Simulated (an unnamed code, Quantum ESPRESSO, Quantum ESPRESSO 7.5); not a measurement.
## Sc(0001), 4 layers, one monolayer of Al on top sites: vacuum level and surface dipole

Wanted: work functions and the surface dipole of Sc(0001), 4 layers, one monolayer of Al on top sites at several levels.

Calculated with Quantum ESPRESSO 7.5; plane-wave DFT, PBE, GBRV ultrasoft pseudopotentials (geometry and cross-check by the unnamed code with PAW datasets; geometry under PBE).

Report form: the programs' logs are mostly left out.

### 1. The starting structure

The cell holds 5 atoms: 4 Sc and 1 Al. Cell: a = 3.310 Å, b = 3.310 Å, c = 26.914 Å, α = 90.0°, β = 90.0°, γ = 60.0°. It derives from Sc. Vacuum lies along c.

### 2. Geometry from the unnamed code

The geometry comes first, from a plane-wave PAW code, so that the later runs on this slab share one structure.

input.yaml reads:

```yaml
crystal:
  lattice:
    - [3.31, 0.0, 0.0]
    - [1.655, 2.8665440865, 0.0]
    - [0.0, 0.0, 26.91421]
  atoms:
    - { symbol: Sc, position: [0.6666666667, 0.6666666667, 0.3083872794] }
    - { symbol: Sc, position: [0.0, 0.0, 0.406405018] }
    - { symbol: Sc, position: [0.6666666667, 0.6666666667, 0.5044227566] }
    - { symbol: Sc, position: [0.0, 0.0, 0.6024404952] }
    - { symbol: Al, position: [0.0, 0.0, 0.7105618185] }
kpoints:
  mp_grid: { grid: [12, 12, 1] }
hamiltonian:
  xc: pbe
scf:
  occupations: { method: fermi_dirac, width: 0.1 }
  convergence: { dr2_threshold: 1.0e-08 }
efield:
  axis: 3
  dipole_correction: true
  ramp_position: 0.97
  ramp_width: 0.04
relax:
  f_tol: 0.01
  constraints: [{ sites: [0, 1] }]
output:
  write_potential: true
  write_density: true
  volumetric_format: npy
```

Run with:

```console
$ dft run input.yaml --threads 4 --pin off --max-ram 8192MiB --backend cpu --events-out ev --progress --plain --runs-dir out
```

Elapsed: 9.4 s, on 4 threads of Arm Neoverse V2, shared host; peak memory 0.58 GiB.

The steps of the relaxation:

| step | energy less that of the first step (eV) | largest force component (eV/Å) |
| --- | --- | --- |
| 1 | 0.0000 | 0.3891 |
| 2 | -0.0183 | 0.1253 |
| 3 | -0.0210 | 0.0070 |

The atoms that moved most (Å):

| atom | dx | dy | dz | length |
| --- | --- | --- | --- | --- |
| Sc4 | 0.000 | 0.000 | -0.147 | 0.147 |
| Al5 | 0.000 | 0.000 | -0.087 | 0.087 |
| Sc3 | 0.000 | 0.000 | -0.033 | 0.033 |

The relaxed structure:

```xyz
5
Lattice="3.3100 0.0000 0.0000 1.6550 2.8665 0.0000 0.0000 0.0000 26.9142" Properties=species:S:1:pos:R:3
Sc    3.3100    1.9110    8.3000
Sc    0.0000    0.0000   10.9381
Sc    3.3100    1.9110   13.5435
Sc    0.0000    0.0000   16.0671
Al    0.0000    0.0000   19.0375
```

The relaxation lowers the energy by 4 meV an atom. Held were the atoms numbered 1 and 2; the forces quoted are those on the free ones.

This step gave:

* free energy: -9078.9313 eV
* energy at zero smearing: -9078.7769 eV
* smearing term TS: 0.3089 eV
* Fermi energy: 1.981 eV
* symmetry operations: 6
* work function of the upper face: 4.546 eV
* work function of the lower face: 3.648 eV
* dipole along the normal: -0.04714 e·Å

### 3. Self-consistent run

A dipole correction (tefield, dipfield, eamp = 0) lets each face keep its own vacuum level; its ramp sits in the vacuum at emaxpos, and symmetry is switched off.

Level of this step: plane-wave DFT, PBE, GBRV ultrasoft pseudopotentials (Quantum ESPRESSO 7.5).

scf.in reads:

```
&control
  prefix = 'scf'
  outdir = './out'
  pseudo_dir = './pseudo'
  calculation = 'scf'
  tprnfor = .true.
  tefield = .true.
  dipfield = .true.
/
&system
  ibrav = 0
  nat = 5
  ntyp = 2
  ecutwfc = 40
  ecutrho = 200
  occupations = 'smearing'
  smearing = 'mv'
  degauss = 0.02
  edir = 3
  emaxpos = 0.97
  eopreg = 0.04
  eamp = 0.0
/
&electrons
  conv_thr = 1e-07
  mixing_beta = 0.4
  electron_maxstep = 120
  mixing_mode = 'local-TF'
/
ATOMIC_SPECIES
  Sc  44.9559  sc_pbe_v1.uspp.F.UPF
  Al  26.9815  al_pbe_v1.uspp.F.UPF
CELL_PARAMETERS angstrom
  3.30999999998470 0.00000000000000 0.00000000000000
  1.65499999999235 2.86654408651325 0.00000000000000
  0.00000000000000 0.00000000000000 26.91421000000000
ATOMIC_POSITIONS crystal
  Sc  0.666666666667 0.666666666667 0.308387279400
  Sc  0.000000000000 0.000000000000 0.406405018000
  Sc  0.666666666667 0.666666666667 0.503209267582
  Sc  0.000000000000 0.000000000000 0.596975454166
  Al  0.000000000000 0.000000000000 0.707341646338
K_POINTS automatic
  12 12 1 0 0 0
```

Run with:

```console
$ OMP_NUM_THREADS=1 mpirun -n 4 pw.x -nk 4 -in scf.in > scf.out
```

Numbers from this step:

- free energy: -5222.6644 eV
- Fermi energy: 1.976 eV
- dipole along the normal: -0.05236 e·Å

The run needed 29 iterations to bring the estimated error under 1e-07 Ry; the largest force on any atom, held or free, is 0.25 eV/Å.

### 4. Potential by pp.x

plot_num = 11 writes the bare and Hartree potential. It leaves out exchange and correlation, which fade slowly, so it flattens close to the surface.

pot.in reads:

```
&inputpp
  prefix = 'scf'
  outdir = './out'
  filplot = 'pot.dat'
  plot_num = 11
/
```

Run with:

```console
$ OMP_NUM_THREADS=1 mpirun -n 4 pp.x -in pot.in > pot.out
```

This step gave:

| Quantity | Value |
| --- | --- |
| work function of the upper face | 4.588 eV |
| slope of the potential above | 4.67e-4 eV/Å |
| upper vacuum line continued to the top atoms, over the Fermi level | 4.585 eV |
| work function of the lower face | 3.589 eV |
| slope of the potential below | -0.001172 eV/Å |
| lower vacuum line continued to the bottom atoms, over the Fermi level | 3.582 eV |

The potential energy, planar mean oscillates, so the rows of the table below give means over windows of 2.69 Å about each position, cut where the curve ends. Its maxima inside the range that stand out by 2 % of the span (Å: eV): 9.6: 0.927, 12.2: 0.631, 14.8: 0.497, 17.6: 2.39, 26.0: 4.59. Its minima: 8.3: -12.8, 11.0: -12.4, 13.6: -12.3, 16.0: -12.6, 19.1: -9.86.

Electrostatic potential energy of an electron, with the sawtooth; zero at the Fermi level. Table of potential energy, planar mean by z; means over each step:

| z (Å) | potential energy, planar mean (eV) |
| --- | --- |
| 1.34 | 3.60 |
| 4.04 | 3.57 |
| 6.73 | -0.139 |
| 9.42 | -5.28 |
| 12.11 | -5.44 |
| 14.80 | -5.82 |
| 17.48 | -2.75 |
| 20.18 | -0.550 |
| 22.87 | 4.57 |
| 25.56 | 4.50 |

Electrostatic potential energy in the ca plane at fractional y = 0.000, with atoms of Sc and Al within 0.2 Å of it. With pseudopotentials it is smooth inside the atoms' cores, unlike the true potential.

Values in eV, 5 rows by 16 columns, each cell a mean:
```
 -6 -40 -16   1   1  -3 -38 -21  -3 -34 -16   3   4   5   5   5
  0  -7  -2  -2  -5   0  -7  -3   2  -4  -1   4   5   5   5   5
  1   0   1  -3  -9   1   0   1   3   1   2   4   5   5   5   5
 -1 -16  -5  -1  -2  -1 -15  -8   0 -11  -4   4   4   5   5   5
 -8 -47 -20   1   2  -5 -44 -26  -5 -42 -21   3   4   5   5   5
```
Columns run along c (16.0 Å, from fractional 0.35 to 0.95 of the cell; values clipped at the 3rd and 97th percentile), rows up along a (3.3 Å). Atoms in or near the plane, at fractional coordinates: Sc at (0.41, 0.00), Sc at (0.60, 0.00), Al at (0.71, 0.00).

The vacuum is flat to 1.2 meV/Å, so its level is well defined. Inside the slab the curve depends on the local part of the pseudopotentials; only the vacuum level has a meaning of its own.

### 5. Macroscopic average

A running mean over one period damps the atomic wiggles and leaves the mean of this pseudopotential's potential.

avg.in reads:

```
1
pot.dat
1.0
408
3
4.9852297976
```

Run with:

```console
$ OMP_NUM_THREADS=1 average.x < avg.in > avg.out
```

Electrostatic potential energy of an electron, with the sawtooth; zero at the Fermi level; window 2.6381 Å. Potential energy against z:

| z (Å) | planar mean (eV) | running mean (eV) |
| --- | --- | --- |
| 0.0 | 3.84 | 3.98 |
| 0.5 | 3.59 | 3.79 |
| 1.0 | 3.59 | 3.65 |
| 1.5 | 3.59 | 3.59 |
| 2.0 | 3.59 | 3.59 |
| 2.5 | 3.59 | 3.59 |
| 3.0 | 3.59 | 3.59 |
| 3.5 | 3.59 | 3.58 |
| 4.0 | 3.58 | 3.57 |
| 4.5 | 3.57 | 3.54 |
| 5.0 | 3.54 | 3.45 |
| 5.5 | 3.45 | 3.22 |
| 6.0 | 3.19 | 2.64 |
| 6.5 | 2.51 | 1.16 |
| 7.0 | 0.847 | -1.63 |
| 7.5 | -3.40 | -4.36 |
| 8.0 | -10.8 | -5.53 |
| 8.5 | -11.6 | -5.59 |
| 9.0 | -3.87 | -5.26 |
| 9.5 | 0.784 | -4.95 |
| 10.0 | -0.745 | -4.98 |
| 10.5 | -8.10 | -5.18 |
| 11.0 | -12.3 | -5.28 |
| 11.5 | -6.15 | -5.27 |
| 12.0 | -0.00493 | -5.17 |
| 12.5 | -0.0970 | -5.14 |
| 13.0 | -6.37 | -5.22 |
| 13.5 | -12.2 | -5.26 |
| 14.0 | -7.74 | -5.31 |
| 14.5 | -0.706 | -5.45 |
| 15.0 | 0.0615 | -5.53 |
| 15.5 | -5.91 | -5.50 |
| 16.0 | -12.4 | -5.41 |
| 16.5 | -8.69 | -4.98 |
| 17.0 | -1.03 | -3.74 |
| 17.5 | 2.21 | -2.37 |
| 18.0 | 1.44 | -2.42 |
| 18.5 | -4.18 | -3.05 |
| 19.0 | -9.82 | -3.26 |
| 19.5 | -5.53 | -2.89 |
| 20.0 | 0.774 | -1.35 |
| 20.5 | 3.34 | 1.31 |
| 21.0 | 4.21 | 3.35 |
| 21.5 | 4.47 | 4.19 |
| 22.0 | 4.55 | 4.47 |
| 22.5 | 4.58 | 4.55 |
| 23.0 | 4.59 | 4.58 |
| 23.5 | 4.59 | 4.58 |
| 24.0 | 4.59 | 4.59 |
| 24.5 | 4.59 | 4.59 |
| 25.0 | 4.59 | 4.58 |
| 25.5 | 4.59 | 4.50 |
| 26.0 | 4.59 | 4.34 |
| 26.5 | 4.22 | 4.15 |

Where the running mean is not flat inside, average.x's window, rounded to the grid, doesn't match the spacings there.

### 6. Valence density

The density shows how far the electrons spill into the vacuum.

rho.in reads:

```
&inputpp
  prefix = 'scf'
  outdir = './out'
  filplot = 'rho.dat'
  plot_num = 0
/
```

Run with:

```console
$ OMP_NUM_THREADS=1 mpirun -n 4 pp.x -in rho.in > rho.out
```

Numbers from this step:

* electrons by integration: 47.00 e

The valence density, planar mean oscillates, so the rows of the table below give means over windows of 2.58 Å about each position, cut where the curve ends. Its maxima inside the range that stand out by 2 % of the span (Å: e/Å³): 8.3: 0.973, 11.0: 0.971, 13.6: 0.977, 16.0: 0.974, 19.1: 0.140. Its minima: 9.6: 0.117, 12.2: 0.117, 14.8: 0.127, 17.4: 0.0821.

Mean over planes. Valence density, planar mean against z; means over each step:

z (Å), valence density, planar mean (e/Å³) and a bar:
```
     1.29      0.000 
     3.87      0.000 
     6.45      0.052 ###
     9.03      0.443 #############################
    11.61      0.445 #############################
    14.19      0.458 ##############################
    16.77      0.415 ###########################
    19.35      0.103 #######
    21.93      0.005 
    24.51      0.000
```

Valence density in the ca plane at fractional y = 0.000, with atoms of Sc and Al within 0.2 Å of it. It is the smooth field of the valence electrons, not physical close to the nuclei.

Ten steps, logarithmic in the rise over the least value, from '0' (0.0 e/Å³) to '9' (5.8 e/Å³), each cell a mean:
```
23699963222222236999732332322211000000000000
22478742222222224687522222222210000000000000
22234322222322222343221222222210000000000000
22222222223432222222111122222110000000000000
22222222223433222222111112222110000000000000
22223222223332222232211122222110000000000000
22356532222222223566322222222210000000000000
23599953222222235899632232222211000000000000
23799973222222237999842331542211000000000000
```
Columns run along c (16.0 Å, from fractional 0.35 to 0.95 of the cell), rows up along a (3.3 Å). Atoms in or near the plane, at fractional coordinates: Sc at (0.41, 0.00), Sc at (0.60, 0.00), Al at (0.71, 0.00).

The density integrates to 47.000 electrons, as the 47 of the input ask.

### 7. Projected density of states

Projections on atomic orbitals tell which layers and orbitals hold the states near the zero of energy.

pdos.in reads:

```
&projwfc
  prefix = 'scf'
  outdir = './out'
  filpdos = 'pdos'
  Emin = -6.024
  Emax = 5.976
  DeltaE = 0.1
  ngauss = 0
  degauss = 0.01
/
```

Run with:

```console
$ OMP_NUM_THREADS=1 mpirun -n 4 projwfc.x -in pdos.in > pdos.out
```

Numbers from this step:

* spilling of the projection: 0.0014

Projected DOS an atom over height of the atomic layer and energy from the Fermi level. Columns are the atomic layers from the bottom up.

Ten even steps from '_' (0.00 states/eV) to '@' (2.99 states/eV), each cell a mean:
```
@@----==..
@@**++**..
**++****--
------==::
------::..
::::::::..
........__
..........
__________
__........
________..
__________
________..
__________
________..
__________
__________
__________
__________
__________
__________
__________
```
Columns: height of the atomic layer (Å) from 8.3 to 19.0 (not evenly spaced); rows upwards: energy from the Fermi level (eV) from -8.00 to 0.600.

The atomic orbitals miss 0.1 % of the occupied states; for empty states the projections can miss much more.

### 8. Self-consistent run: open boundaries by the effective screening medium

The effective screening medium with bc1 puts vacuum on both sides and removes the images along the normal. The slab must sit about z = 0, symmetry is kept, and the .esm1 file holds the planar potential.

esm.in reads:

```
&control
  prefix = 'esm'
  outdir = './out'
  pseudo_dir = './pseudo'
  calculation = 'scf'
  tprnfor = .true.
/
&system
  ibrav = 0
  nat = 5
  ntyp = 2
  ecutwfc = 40
  ecutrho = 200
  occupations = 'smearing'
  smearing = 'mv'
  degauss = 0.02
  assume_isolated = 'esm'
  esm_bc = 'bc1'
/
&electrons
  conv_thr = 1e-07
  mixing_beta = 0.4
  electron_maxstep = 120
  mixing_mode = 'local-TF'
/
ATOMIC_SPECIES
  Sc  44.9559  sc_pbe_v1.uspp.F.UPF
  Al  26.9815  al_pbe_v1.uspp.F.UPF
CELL_PARAMETERS angstrom
  3.30999999998470 0.00000000000000 0.00000000000000
  1.65499999999235 2.86654408651325 0.00000000000000
  0.00000000000000 0.00000000000000 26.91421000000000
ATOMIC_POSITIONS crystal
  Sc  0.666666666667 0.666666666667 -0.199477183469
  Sc  0.000000000000 0.000000000000 -0.101459444869
  Sc  0.666666666667 0.666666666667 -0.004655195287
  Sc  0.000000000000 0.000000000000 0.089110991297
  Al  0.000000000000 0.000000000000 0.199477183469
K_POINTS automatic
  12 12 1 0 0 0
```

Run with:

```console
$ OMP_NUM_THREADS=1 mpirun -n 4 pw.x -nk 4 -in esm.in > esm.out
```

Numbers from this step:

| Item | Value |
| --- | --- |
| free energy | -5222.6640 eV |
| Fermi energy | -4.088 eV |
| vacuum line at the lower end of the cell, over the Fermi level | 3.582 eV |
| vacuum line at the upper end of the cell, over the Fermi level | 4.594 eV |

The potential energy, planar mean oscillates, so the rows of the table below give means over windows of 2.58 Å about each position, cut where the curve ends. Its maxima inside the range that stand out by 2 % of the span (Å: eV): -4.0: 0.928, -1.5: 0.626, 1.1: 0.504, 4.0: 2.41. Its minima: -5.4: -12.8, -2.7: -12.4, -0.1: -12.3, 2.5: -12.5, 5.4: -9.86.

Electrostatic potential energy of an electron; zero at the Fermi level. Table of potential energy, planar mean by z; means over each step:

| z (Å) | potential energy, planar mean (eV) |
| --- | --- |
| -12.17 | 3.58 |
| -9.59 | 3.56 |
| -7.01 | 0.375 |
| -4.43 | -5.10 |
| -1.85 | -5.21 |
| 0.73 | -5.42 |
| 3.31 | -3.79 |
| 5.89 | -2.76 |
| 8.47 | 4.51 |
| 11.05 | 4.59 |

The vacuum levels are read from the outermost 0.7 Å of the cell on either side.

The run needed 48 iterations to bring the estimated error under 1e-07 Ry; the largest force on any atom, held or free, is 0.25 eV/Å.

The upper level is 4.594 eV against 4.588 eV from the periodic run.

### 9. Self-consistent run: revPBE, GBRV ultrasoft

Next, another level on the same atoms.

Level of this step: plane-wave DFT, revPBE, GBRV ultrasoft pseudopotentials made under PBE (Quantum ESPRESSO 7.5). input_dft overrides the functional of the files.

gbrv-revpbe.in, as its differences from the input of step 8:

```diff
@@ -1,3 +1,3 @@
 &control
-  prefix = 'esm'
+  prefix = 'gbrv-revpbe'
   outdir = './out'
@@ -13,2 +13,3 @@
   ecutrho = 200
+  input_dft = 'revpbe'
   occupations = 'smearing'
```

Run with:

```console
$ OMP_NUM_THREADS=1 mpirun -n 4 pw.x -nk 4 -in gbrv-revpbe.in > gbrv-revpbe.out
```

This step gave:

| Quantity | Value |
| --- | --- |
| free energy | -5224.8411 eV |
| Fermi energy | -4.017 eV |
| vacuum line at the lower end of the cell, over the Fermi level | 3.511 eV |
| vacuum line at the upper end of the cell, over the Fermi level | 4.523 eV |

Electrostatic potential energy of an electron; zero at the Fermi level. Table of potential energy, planar mean by z:

z (Å), potential energy, planar mean (eV) and a bar from the least value:
```
    -13.0        3.5 ############################
    -12.5        3.5 ############################
    -12.0        3.5 ############################
    -11.5        3.5 ############################
    -11.0        3.5 ############################
    -10.5        3.5 ############################
    -10.0        3.5 ############################
     -9.5        3.5 ############################
     -9.0        3.5 ############################
     -8.5        3.4 ############################
     -8.0        3.3 ############################
     -7.5        3.0 ###########################
     -7.0        2.0 ##########################
     -6.5       -0.2 ######################
     -6.0       -6.0 ###########
     -5.5      -12.5 
     -5.0       -9.4 #####
     -4.5       -1.5 ###################
     -4.0        0.8 #######################
     -3.5       -2.9 #################
     -3.0      -10.6 ###
     -2.5      -11.1 ##
     -2.0       -3.5 ################
     -1.5        0.5 #######################
     -1.0       -1.6 ###################
     -0.5       -9.1 ######
      0.0      -11.9 #
      0.5       -5.1 #############
      1.0        0.2 ######################
      1.5       -1.3 ####################
      2.0       -8.7 #######
      2.5      -12.4 
      3.0       -6.1 ###########
      3.5        0.5 #######################
      4.0        2.3 ##########################
      4.5        0.2 ######################
      5.0       -6.8 ##########
      5.5       -9.5 #####
      6.0       -3.1 #################
      6.5        1.9 #########################
      7.0        3.7 #############################
      7.5        4.3 ##############################
      8.0        4.4 ##############################
      8.5        4.5 ##############################
      9.0        4.5 ##############################
      9.5        4.5 ##############################
     10.0        4.5 ##############################
     10.5        4.5 ##############################
     11.0        4.5 ##############################
     11.5        4.5 ##############################
     12.0        4.5 ##############################
     12.5        4.5 ##############################
     13.0        4.5 ##############################
```

The upper face goes from 4.594 eV (PBE, GBRV) to 4.523 eV, a change of -0.071 eV.

[end of part 1 of 2]

[Logs are printed without paths, hosts, clocks, repeated set-up lines and the standing remarks that a program may print on its own settings, such as how far it seeks lower states.]

[Hosts, paths, dates, database ids (printed as entryN), source tags and the programs' standing remarks are cut or masked in the printed files.]

[Maps of the electrostatic potential energy from the unnamed code leave out the sawtooth potential of an applied field or a dipole correction, so their vacuum need not be flat; planar profiles and work functions include it.]
